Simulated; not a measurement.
# Simulated STM of Pd(111)-(2x1)-Ce surface alloy, part 2 of 4

What would an STM show on Pd(111)-(2x1)-Ce surface alloy at several biases?

Plane-wave DFT, PBE, built-in PAW (the session's first sound run).

So far, work function, upper face (eV): step 2 (relaxing the slab) 3.23.

### 3. Band densities for the images

This step: plane-wave DFT, PBE, built-in PAW; Tersoff-Hamann images.

In the Tersoff-Hamann model the current follows the density of the states between the Fermi level and the bias, at the tip's place. That density is a faint tail, so the mesh is dense, empty bands are added and converged tightly, and narrow windows give the spectrum.

File input.yaml:

```yaml
crystal:
  lattice:
    - [5.5012907576, 0.0, 0.0]
    - [1.3753226894, 2.3821287749, 0.0]
    - [0.0, 0.0, 25.0776776414]
  atoms:
    - { symbol: Pd, position: [0.0, 0.0, 0.3389468563] }
    - { symbol: Pd, position: [0.5, 0.0, 0.3389468563] }
    - { symbol: Pd, position: [0.16666667, 0.33333333, 0.4285042938] }
    - { symbol: Pd, position: [0.66666667, 0.33333333, 0.4285042938] }
    - { symbol: Pd, position: [0.3362754439, 0.6616365069, 0.5228103432] }
    - { symbol: Pd, position: [0.8307186626, 0.6669940411, 0.5209819591] }
    - { symbol: Pd, position: [-0.0162452927, 0.014463016, 0.6119669302] }
    - { symbol: Ce, position: [0.4871059254, 0.0110455354, 0.6256740694] }
kpoints:
  mp_grid: { grid: [12, 24, 1] }
hamiltonian:
  xc: pbe
scf:
  occupations: { method: fermi_dirac, width: 0.05 }
  convergence: { dr2_threshold: 1.0e-09 }
  n_extra_bands: 18
efield:
  axis: 3
  dipole_correction: true
  ramp_position: 0.97
  ramp_width: 0.06
output:
  band_densities:
    - { e_range: [-0.2, 0] }
    - { e_range: [-0.7, 0] }
    - { e_range: [-1.5, 0] }
    - { e_range: [0, 0.2] }
    - { e_range: [0, 0.7] }
    - { e_range: [0, 1.5] }
    - { e_range: [-2.0, -1.8] }
    - { e_range: [-1.8, -1.6] }
    - { e_range: [-1.6, -1.4] }
    - { e_range: [-1.4, -1.2] }
    - { e_range: [-1.2, -1.0] }
    - { e_range: [-1.0, -0.8] }
    - { e_range: [-0.8, -0.6] }
    - { e_range: [-0.6, -0.4] }
    - { e_range: [-0.4, -0.2] }
    - { e_range: [0.2, 0.4] }
    - { e_range: [0.4, 0.6] }
    - { e_range: [0.6, 0.8] }
    - { e_range: [0.8, 1.0] }
    - { e_range: [1.0, 1.2] }
    - { e_range: [1.2, 1.4] }
    - { e_range: [1.4, 1.6] }
    - { e_range: [1.6, 1.8] }
    - { e_range: [1.8, 2.0] }
  band_residual_tolerance: 0.0001
  dos: { projected: true, e_range: [-5, 4] }
  write_potential: true
  write_density: true
  volumetric_format: npy
```

On the command line:

```console
dft run input.yaml --threads 4 --pin off --max-ram 6144MiB --backend cpu --events-out ev --progress --plain --runs-dir out
```

Numbers of over 12 decimals in the logs are rounded to 6 here.

The log of the run:

```text
Ce: projections on atomic orbitals take those of the free atom [Kr 4d10] 4f1 5s2 5p6 5d1 6s2, of charge +0.00 (hamiltonian.pseudopotentials.projection_atoms); the dataset's partial waves leave at most 1.4e-5 of an orbital's norm unspanned inside its sphere
[...]
Crystal: 8 atoms, lattice volume = 328.638 Å³
Basis set: ecut = 420 eV, 6409 PW (Γ)
Bands: 87, of which v1, the nominal top of the filled ones, is band 69 counted from 1 (68 counted from 0)
Symmetry: 1 space group operations
[...]
k-points: 146 of 288 (time reversal used)
[...]
SCF iter   1: F=—  HF=-55385.001762 eV  |F-HF|=—  |Δ(HF+E_count)|=         —  Δρ=7.30e-2  dr2=1.20e2  ethr=1.77e-3  p=0.179 e·Å  D=9.84e-2 V/Å  ΔV_dip=-2.47 eV  dr2_dipole=3.97e1  V_vac-E_F(+/−)=2.80/5.27 eV  ⟨swp⟩=7.7  Hψ=53633  notcnv=0  defer=129
[...]
SCF iter  15: F=-55384.534700 eV  HF=-55384.534700 eV  |F-HF|=1.31e-10  |Δ(HF+E_count)|=   1.16e-8  Δρ=3.97e-7  dr2=9.27e-10  ethr=1.00e-12  p=0.147 e·Å  D=8.09e-2 V/Å  ΔV_dip=-2.03 eV  dr2_dipole=1.21e-12  V_vac-E_F(+/−)=3.27/5.29 eV  ⟨swp⟩=18.1  Hψ=46501  notcnv=0
SCF 1 converged in 15 iterations: F = -55384.534700 eV  dr2 = 9.27e-10
[...]
NSCF: frozen V_eff on 90 k-points
efield: sawtooth ramp at fractional position 0.9700 (kept from the solve that this one continues, or follows in the run), width 0.0600; the density the first Hamiltonian is built on has a dipole p = 0.147 e·Å; the dipole correction subtracts the counter field D = 8.09e-2 V/Å, which shifts the + side's vacuum level by -2.03 eV against the − side's; the planar-averaged density in the ramp window peaks in size at 1.9e-6 e/Å³
WARN: The output density's exchange-correlation potential varies sharply where the density is thin. Do not read a vacuum level from v_tot or v_xc, or from such a field of the output density. On a cell that repeats whose density bears no net charge and no dipole along the vacuum's axis use v_es (v_loc + v_h of the components); under efield.dipole_correction with no amplitude use v_es + v_field, which holds any externa [...]
SCF converged after 15 iterations
Free energy (F): -55384.534700 eV
[...]
Internal energy: -55384.404033 eV  (E = F + TS)
E sigma→0 (E₀):  -55384.469367 eV
Entropy (-TS):   -0.130667 eV (-16.333 meV/atom)
Fermi energy:    5.008067 eV
Dipole field:    D = 0.080866 V/Å  (p = 0.146866 e·Å, saw-weighted, corrected)
Work function:   Φ+ = 3.2650 eV   Φ− = 5.2929 eV
[...]
--- Band table (eV; the first three rows and the last of 146) ---
  k-point 0: bands = [... 65 lower, 4.7520, 4.8376, 4.8513, 5.0031, 5.0311, 5.1145, 5.1602, 5.3130, ... 14 higher]
  k-point 1: bands = [... 65 lower, 4.7052, 4.8374, 4.8662, 4.9072, 5.0511, 5.0905, 5.1416, 5.2534, ... 14 higher]
  k-point 2: bands = [... 65 lower, 4.5462, 4.6812, 4.8492, 4.8893, 5.0633, 5.1079, 5.1346, 5.2306, ... 14 higher]
  k-point 145: bands = [... 65 lower, 4.6371, 4.9575, 5.0883, 5.1569, 5.5185, 5.5844, 5.6125, 5.6260, ... 14 higher]
--- Band densities, each state counted as filled ---
  window                                       electrons  max residual (eV)  cut levels
  e_range: [-0.2, 0]                            4.027778             5.7e-6           0
  e_range: [-0.7, 0]                           11.305556             5.7e-6           0
  e_range: [-1.5, 0]                           21.819444             5.7e-6           0
  e_range: [0, 0.2]                             3.125000             5.0e-5           0
  e_range: [0, 0.7]                            11.576389             5.0e-5           0
  e_range: [0, 1.5]                            18.062500             5.0e-5           0
  e_range: [-2, -1.8]                           2.381944             2.1e-6           0
  e_range: [-1.8, -1.6]                         2.958333             1.8e-6           0
  e_range: [-1.6, -1.4]                         2.965278             1.7e-6           0
  e_range: [-1.4, -1.2]                         2.715278             1.9e-6           0
  e_range: [-1.2, -1]                           2.215278             2.9e-6           0
  e_range: [-1, -0.8]                           2.673611             2.8e-6           0
  e_range: [-0.8, -0.6]                         2.631944             2.9e-6           0
  e_range: [-0.6, -0.4]                         2.756944             3.1e-6           0
  e_range: [-0.4, -0.2]                         3.194444             3.1e-6           0
  e_range: [0.2, 0.4]                           2.701389             5.0e-5           0
  e_range: [0.4, 0.6]                           3.680556             4.9e-5           0
  e_range: [0.6, 0.8]                           3.604167             3.5e-5           0
  e_range: [0.8, 1]                             2.152778             3.5e-5           0
  e_range: [1, 1.2]                             1.368056             3.5e-5           0
  e_range: [1.2, 1.4]                           1.020833             3.1e-5           0
  e_range: [1.4, 1.6]                           0.888889             3.0e-5           0
  e_range: [1.6, 1.8]                           1.041667             2.9e-5           0
  e_range: [1.8, 2]                             0.854167             1.8e-5           0
```

Elapsed: 5.3 min, on 4 threads of Arm Neoverse V1, shared host; peak memory 4 GiB.

The column dr2 measures how far the density is from self-consistency, as an energy; F and HF (Harris–Foulkes) agree once it is small.

Numbers from this step:

```yaml
energy_at_zero_smearing: -55384.4694 eV
work_function_upper_face: 3.265 eV
work_function_lower_face: 5.293 eV
dipole_along_the_normal: 0.1469 e·Å
decay_constant_at_minus_0p2_v: 1.067 Å⁻¹
decay_constant_at_minus_0p7_v: 1.044 Å⁻¹
decay_constant_at_minus_1p5_v: 1.049 Å⁻¹
decay_constant_at_plus_0p2_v: 1.040 Å⁻¹
decay_constant_at_plus_0p7_v: 0.8863 Å⁻¹
decay_constant_at_plus_1p5_v: 0.7237 Å⁻¹
step_between_the_vacuum_levels: -2.028 eV
```

Tip height over the top atom over a1 and a2. Constant current at the density 3.954e-03 e/Å^3, sample bias +1.5 V.

Ten even steps from '_' (2.69 Å) to '@' (3.20 Å):
```
____..--==**##%%%%@@@@@@%%##**++--::..__
____..--==**##%%@@@@@@@@%%##**++--::..__
____..--==**##%%@@@@@@@@%%##**++--::..__
____..--==**##%%@@@@@@@@%%##**++--::..__
____..--==**##%%@@@@@@@@%%##**++--::..__
____..--==**##%%@@@@@@@@%%##**++--::____
____..--==**##%%@@@@@@@@%%##**++--::____
____..--==**##%%@@@@@@@@%%%%**++--::____
____..--==**##%%@@@@@@@@@@%%**++--::____
____..::==**##%%@@@@@@@@@@%%**++--::____
____..::==++##%%@@@@@@@@@@%%**++--::..__
____..::==++##%%@@@@@@@@@@%%##++--::..__
____..::==++##%%@@@@@@@@@@%%##++==::..__
____..::==++##%%@@@@@@@@@@%%##++==::..__
____..::==++##%%%%@@@@@@@@%%##++==::..__
____..::==++##%%%%@@@@@@%%%%##++==::..__
____..::==++##%%%%@@@@@@%%%%##++==::..__
____..--==++##%%%%@@@@@@%%%%**++==::..__
____..--==++##%%%%@@@@@@%%##**++==::..__
____..--==**##%%%%@@@@@@%%##**++--::..__
```
Columns: a1 from 0 to 0.95; rows upwards: a2 from 0 to 0.95.

Tip height over the top atom over a1 and a2. Constant current at the density 2.181e-04 e/Å^3, sample bias +1.5 V.

Values in Å, 12 rows by 16 columns, each cell a mean:
```
4.94 4.95 4.96 4.98 5.01 5.03 5.04 5.05 5.05 5.04 5.03 5.02 4.99 4.97 4.95 4.94
4.94 4.95 4.96 4.98 5.01 5.03 5.04 5.05 5.05 5.05 5.03 5.02 4.99 4.97 4.95 4.94
4.94 4.95 4.96 4.98 5.01 5.03 5.04 5.05 5.05 5.05 5.03 5.02 4.99 4.97 4.95 4.94
4.94 4.95 4.96 4.98 5.01 5.03 5.04 5.05 5.05 5.05 5.03 5.02 4.99 4.97 4.95 4.94
4.94 4.94 4.96 4.98 5.01 5.03 5.04 5.05 5.06 5.05 5.04 5.02 4.99 4.97 4.95 4.94
4.94 4.94 4.96 4.98 5.01 5.03 5.04 5.05 5.06 5.05 5.04 5.02 4.99 4.97 4.95 4.94
4.94 4.94 4.96 4.98 5.01 5.03 5.04 5.05 5.06 5.05 5.04 5.02 4.99 4.97 4.95 4.94
4.94 4.94 4.96 4.98 5.01 5.03 5.04 5.05 5.06 5.05 5.04 5.02 4.99 4.97 4.95 4.94
4.94 4.94 4.96 4.98 5.01 5.03 5.04 5.05 5.05 5.05 5.04 5.02 4.99 4.97 4.95 4.94
4.94 4.95 4.96 4.98 5.01 5.02 5.04 5.05 5.05 5.05 5.04 5.02 4.99 4.97 4.95 4.94
4.94 4.95 4.96 4.98 5.01 5.03 5.04 5.05 5.05 5.05 5.03 5.02 4.99 4.97 4.95 4.94
4.94 4.95 4.96 4.98 5.01 5.03 5.04 5.05 5.05 5.05 5.03 5.02 4.99 4.97 4.95 4.94
```
Columns: a1 from 0 to 0.95; rows upwards: a2 from 0 to 0.95.

Tip height over the top atom over a1 and a2. Constant current at the density 3.934e-06 e/Å^3, sample bias -0.2 V.

Ten even steps from '0' (4.82 Å) to '9' (5.11 Å):
```
99998764210001346789
99998765310001246789
99998865421001245789
99998875431101245688
99998876532111235678
99998876543212245678
89998876543222345678
89988776544333345678
88888766544333445678
88887765544444456678
88887665544444556778
88887655444444556788
88887654433344566788
99887654333344567788
99887643222334567889
99987643211234567889
99987643211123567889
99987653210123457889
99998653200012456889
99998754210002356789
```
Columns: a1 from 0 to 0.95; rows upwards: a2 from 0 to 0.95.

Tip height over the top atom over a1 and a2. Constant current at the density 7.236e-04 e/Å^3, sample bias -0.7 V.

Ten even steps from '_' (2.52 Å) to '@' (3.16 Å):
```
@@@@@@@@%%##**==--..____::==**##%%@@@@@@
@@@@@@@@%%####++==::....::==++##%%%%@@@@
@@@@@@@@%%%%##**++--::::::--++**##%%@@@@
@@@@@@@@%%%%####**++------==++**##%%@@@@
@@@@@@@@%%%%%%##**++++======++**##%%%%@@
@@@@@@@@%%%%%%####**++++==++++**##%%%%@@
@@@@%%%%%%%%%%####******++++****##%%%%%%
%%%%%%%%%%%%########**********####%%%%%%
%%%%%%%%################****######%%%%%%
%%%%%%##########################%%%%%%%%
%%%%%%####**********##########%%%%%%%%%%
%%%%%%##****++++******######%%%%%%%%@@@@
@@%%%%##**++++++++++**####%%%%%%%%@@@@@@
@@%%%%##**++======++++**####%%%%@@@@@@@@
@@@@%%##**++==----==++**####%%%%@@@@@@@@
@@@@%%##**++--::::::==++**##%%%%@@@@@@@@
@@@@%%%%##++==::....::==++####%%@@@@@@@@
@@@@@@%%##**==::____..--++**##%%@@@@@@@@
@@@@@@%%##**++--..____::==++##%%%%@@@@@@
@@@@@@%%%%##++==::____..--++**##%%@@@@@@
```
Columns: a1 from 0 to 0.95; rows upwards: a2 from 0 to 0.95.

Density over a1 and a2. Constant height 5 Å over the top atom, sample bias -0.7 V.

Ten even steps from '0' (0.76 × 1e-5 e/Å³) to '9' (1.44 × 1e-5 e/Å³):
```
99876431000012357899
99876432100012356899
99876532100012356899
99876532100012356789
99876532100012356789
99876532110112356789
99876532111112356789
98876432111123456789
98876432111123456789
98875432111123456789
98765432111123457889
98765432111123467889
98765421111123467899
98865421100123467899
99865421000123467899
99875421000123467899
99875421000013467899
99875421000013467899
99876421000012457899
99876431000012457899
```
Columns: a1 from 0 to 0.95; rows upwards: a2 from 0 to 0.95.

Local density of states 4 A over the top atom against energy, zero at the Fermi level; values in e/(Å³ eV):

| energy (eV) | mean over the cell | over Ce (atom 8) | over Pd (atom 7) |
| --- | --- | --- | --- |
| -1.90 | 8.4e-6 | 8.8e-6 | 8.1e-6 |
| -1.70 | 1.9e-5 | 1.8e-5 | 2.0e-5 |
| -1.50 | 2.1e-5 | 2.1e-5 | 2.0e-5 |
| -1.30 | 4.5e-5 | 3.5e-5 | 5.3e-5 |
| -1.10 | 6.5e-5 | 5.1e-5 | 7.9e-5 |
| -0.90 | 8.3e-5 | 5.6e-5 | 1.1e-4 |
| -0.70 | 7.2e-5 | 5.1e-5 | 9.2e-5 |
| -0.50 | 1.3e-4 | 8.3e-5 | 1.7e-4 |
| -0.30 | 1.3e-4 | 6.3e-5 | 1.9e-4 |
| -0.10 | 1.7e-4 | 9.9e-5 | 2.1e-4 |
| 0.10 | 7.5e-5 | 7.2e-5 | 7.1e-5 |
| 0.30 | 1.1e-4 | 1.5e-4 | 5.7e-5 |
| 0.50 | 1.9e-4 | 2.4e-4 | 1.3e-4 |
| 0.70 | 4.5e-4 | 5.6e-4 | 3.4e-4 |
| 0.90 | 0.00107 | 0.00121 | 9.3e-4 |
| 1.10 | 0.00119 | 0.00131 | 0.00107 |
| 1.30 | 0.00104 | 0.00120 | 8.9e-4 |
| 1.50 | 0.00133 | 0.00162 | 0.00104 |
| 1.70 | 0.00213 | 0.00274 | 0.00152 |
| 1.90 | 0.00292 | 0.00402 | 0.00186 |

States from 0 to 0.2 eV. Table of planar mean of the window's density by height over the top atom:

| height over the top atom (Å) | planar mean of the window's density (e/Å³) |
| --- | --- |
| 1.50 | 0.00323 |
| 1.75 | 0.00181 |
| 2.00 | 0.00104 |
| 2.25 | 6.0e-4 |
| 2.50 | 3.5e-4 |
| 2.75 | 2.0e-4 |
| 3.00 | 1.2e-4 |
| 3.25 | 7.1e-5 |
| 3.50 | 4.2e-5 |
| 3.75 | 2.5e-5 |
| 4.00 | 1.5e-5 |
| 4.25 | 8.9e-6 |
| 4.50 | 5.3e-6 |
| 4.75 | 3.2e-6 |
| 5.00 | 1.9e-6 |
| 5.25 | 1.1e-6 |
| 5.50 | 6.7e-7 |
| 5.75 | 4.0e-7 |
| 6.00 | 2.4e-7 |
| 6.25 | 1.4e-7 |
| 6.50 | 8.7e-8 |
| 6.75 | 5.2e-8 |
| 7.00 | 3.2e-8 |
| 7.25 | 1.9e-8 |

Projected DOS per atom over height of the atomic layer and energy from the Fermi level. Layers: Pd2 Pd2 Pd2 CePd from below.

Ten even steps from '_' (0.0 states/eV) to '@' (7.6 states/eV), each cell a mean:
```
________
______..
________
______..
______..
______..
______::
______**
______@@
....__==
==--....
::::..__
::::::__
--::--__
--::::__
--::--..
::----::
....::..
..::::::
::--..::
..::::::
__..::::
```
Columns: height of the atomic layer (Å) from 8.5 to 15.5; rows upwards: energy from the Fermi level (eV) from -4.97 to 3.92.

Band density in the ca plane at fractional y = 0.000, with atoms of Pd and Ce within 0.2 Å of it.

Ten steps, logarithmic in the rise over the least value, from '0' (0.00 Å⁻³) to '9' (0.55 Å⁻³), each cell a mean:
```
47898620110000000001345422110000000000000000
35676411232100122111222222110000000000000000
12333102444211333211111122110000000000000000
11111002455311344211111222110000000000000000
13343102444211233211122332110000000000000000
35776411232100122111245543200000000000000000
47888520110000000011368874200000000000000000
47898620000000000001479974200000000000000000
36787510121000111111368864210000000000000000
23555302343210233211234543210000000000000000
01222102455310244211112332210000000000000000
11222102455310244210012222110000000000000000
24555302343200122110111222110000000000000000
36887510121000011101233222110000000000000000
47999620000000000001345422110000000000000000
```
Columns run along c (16.0 Å, from fractional 0.30 to 0.94 of the cell), rows up along a (5.5 Å). Atoms in or near the plane, at fractional coordinates: Pd at (0.34, 0.00), Pd at (0.34, 0.50), Pd at (0.61, 0.98), Ce at (0.63, 0.49).

Band density in the ca plane at fractional y = 0.000, with atoms of Pd and Ce within 0.2 Å of it.

Ten steps, logarithmic in the rise over the least value, from '0' (0.0 Å⁻³) to '9' (1.2 Å⁻³), each cell a mean:
```
57999730111000111101455432210000000000000000
45777411333211232111233332210000000000000000
23443213454311344311111222210000000000000000
12221113555412455321112222110000000000000000
23443213454311344321222332110000000000000000
46777411333211222211345543100000000000000000
58999730111000111111368863100000000000000000
58999730010000011111369974200000000000000000
47888621222100122111357763200000000000000000
34565312444310233211234443100000000000000000
12222113555421344321122332110000000000000000
12222113555421344321112332210000000000000000
34565312444311233211112232210000000000000000
47888621222100111111333332210000000000000000
58999730010000000001455432210000000000000000
```
Columns run along c (16.0 Å, from fractional 0.30 to 0.94 of the cell), rows up along a (5.5 Å). Atoms in or near the plane, at fractional coordinates: Pd at (0.34, 0.00), Pd at (0.34, 0.50), Pd at (0.61, 0.98), Ce at (0.63, 0.49).

Band density in the ca plane at fractional y = 0.000, with atoms of Pd and Ce within 0.2 Å of it.

Ten steps, logarithmic in the rise over the least value, from '0' (0.0 Å⁻³) to '9' (2.2 Å⁻³), each cell a mean:
```
57999631111100111102566543210000000000000000
36777521333211233211343433210000000000000000
23444213454322455421112332210000000000000000
12222113565323455431112222110000000000000000
23444213454322455422122322100000000000000000
36777521333211233221234432100000000000000000
57999631111100111111357753100000000000000000
58999730011100111111368863100000000000000000
47888621222111122211356653100000000000000000
34565312444311344322234432100000000000000000
22332114565421355422122322100000000000000000
22332113565421355421112222110000000000000000
35665312444311333321122332210000000000000000
47888621222111122111444433210000000000000000
58999731111100111102566543210000000000000000
```
Columns run along c (16.0 Å, from fractional 0.30 to 0.94 of the cell), rows up along a (5.5 Å). Atoms in or near the plane, at fractional coordinates: Pd at (0.34, 0.00), Pd at (0.34, 0.50), Pd at (0.61, 0.98), Ce at (0.63, 0.49).

By hand: a state at energy E under a flat barrier decays with κ = 0.512 √(barrier in eV) Å⁻¹. For the window at +0.2 V the mean barrier is 3.27 − (+0.10) = 3.17 eV, so κ = 0.91 Å⁻¹ for states at the zone centre; the fit gives 1.04 Å⁻¹. It is larger, as for states with momentum along the surface, which decay faster.

Over the biases and setpoints the corrugation runs from 0.11 to 0.69 Å.

[end of part 2 of 4]

[Logs are printed without paths, hosts, clocks, repeated set-up lines and the standing remarks that a program may print on its own settings, such as how far it seeks lower states.]

[Hosts, paths, dates, database ids (printed as entryN), source tags and the programs' standing remarks are cut or masked in the printed files.]
